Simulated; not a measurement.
# Is the response still linear at 0.5 V/Å? 1T-CrTe2 under 1T-PtSSe, AC

The dipole of a slab grows in proportion to a weak field along its normal. Does the weak-field slope carry to a strong field?

Set-up. Plane waves with PAW datasets (the program's set soft_2), PBE-D4; atoms held at their relaxed places, 18 Å of vacuum, dipole correction, cell area 11.37 Å², spin-polarised, 18×18 k-points, smearing 0.02585 eV. Without field the slab has no gap over 0.05 eV.

```
  run  field (V/Å)  dipole (e·Å)
run 1        −0.10      −0.11724
run 2         0.00      −0.04653
run 3         0.10       0.02432
run 4         0.50             ?
```

Q: Estimate the withheld value from the rows shown.

A least-squares line through the 3 rows shown has slope 0.707800 and intercept −0.046483; no row lies more than 0.00005 e·Å off it. A perfect conductor with that slope would be 180.95 × 0.70780 / 11.37 = 11.26 Å thick. At 0.50 it gives 0.707800 × 0.50 + (−0.046483) = 0.30742 e·Å, beyond the rows fitted. Rounding and scatter of the rows alone allow about ±0.00024 e·Å there.

The run itself gives 0.31112 e·Å: a miss of +0.00370 e·Å. That is 1.0 % of the induced dipole, a small departure from the straight line.

Caveats: Ions are held, so this is the electronic response. Of the series that stay linear within 1 %, this collection keeps about one in seven, and it keeps all that bend. With a small gap or none the response hangs on mesh and smearing, which were not varied here. Spin-orbit coupling is left out, which changes the bands of elements this heavy.

Wall times in the study that this comes from, which may hold more runs than are used here (PBE-D4, spin-polarised, CrTe2PtSeS, 6 atoms, cutoff 420 eV), all on 4 threads of Intel Xeon Gold 6455B (Sapphire Rapids), shared host:

| run | k-mesh | runs | wall time |
| --- | --- | --- | --- |
| cell relaxation | 12×12×1 | 1 | 3.6 min |
| SCF, bands and DOS | 18×18×1 | 2 | 47 to 50 s each |
| SCF and bands | 18×18×1 | 3 | 39 to 41 s each |
| relaxation of atoms | 12×12×1 | 2 | 36 to 55 s each |

[Logs are printed without paths, hosts, clocks, repeated set-up lines and the standing remarks that a program may print on its own settings, such as how far it seeks lower states.]
